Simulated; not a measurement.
Records of electronic-structure calculations.

```json
{"subject": "Ti2CF2 MXene bilayer (AB) in a perpendicular field", "lattice_ang": [[3.0333, 0.0, -0.0], [-1.5166, 2.6269, -0.0], [0.0, 0.0, 30.3982]], "atoms": [["F", 0.3333, 0.6667, 0.2961], ["Ti", 0.6667, 0.3333, 0.3367], ["C", 1.0, 1.0, 0.3741], ["Ti", 0.3333, 0.6667, 0.4115], ["F", 0.6667, 0.3333, 0.452], ["F", 0.6667, 0.3333, 0.548], ["Ti", 1.0, 1.0, 0.5885], ["C", 0.3333, 0.6667, 0.6259], ["Ti", 0.6667, 0.3333, 0.6633], ["F", 0.0, 1.0, 0.7039]], "method": "plane-wave DFT, r2SCAN-D4, built-in PAW (and 2 further levels or steps)", "program": "unnamed code", "settings_of_one_run": "cutoff 500 eV, 18×18×1 k-mesh, smearing width 0.05 eV, 2 layers, stack Ti2CF2 MXene bilayer (AB), PAW set soft 2", "cost": "11 runs, 16 min in all on 4 threads of Intel Xeon Platinum 8375C at 2.90GHz (Ice Lake), shared host (the runs of this entry)", "notes": "The program’s warnings: xc potential rough in thin density. There is no gap over 0.03 eV, with or without the field. The first relaxation ran with spin and lost its moment, and the later runs have none; other magnetic states were not tried. The MXene’s terminations sit over the metal atoms of its far layer; the site over carbon or nitrogen, which some compounds prefer, was not run.", "results": {"gap_without_field": "none", "work_function_upper_face": "4.64 eV", "equivalent_conductor_thickness_atoms_held": "12.6 Å", "equivalent_conductor_thickness_atoms_relaxed": "13.1 Å"}}
```

[Logs are printed without paths, hosts, clocks, repeated set-up lines and the standing remarks that a program may print on its own settings, such as how far it seeks lower states.]

[Hosts, paths, dates, database ids (printed as entryN), source tags and the programs' standing remarks are cut or masked in the printed files.]

[Maps of the electrostatic potential energy from the program leave out the sawtooth potential of an applied field or a dipole correction, so their vacuum need not be flat; planar profiles and work functions include it.]
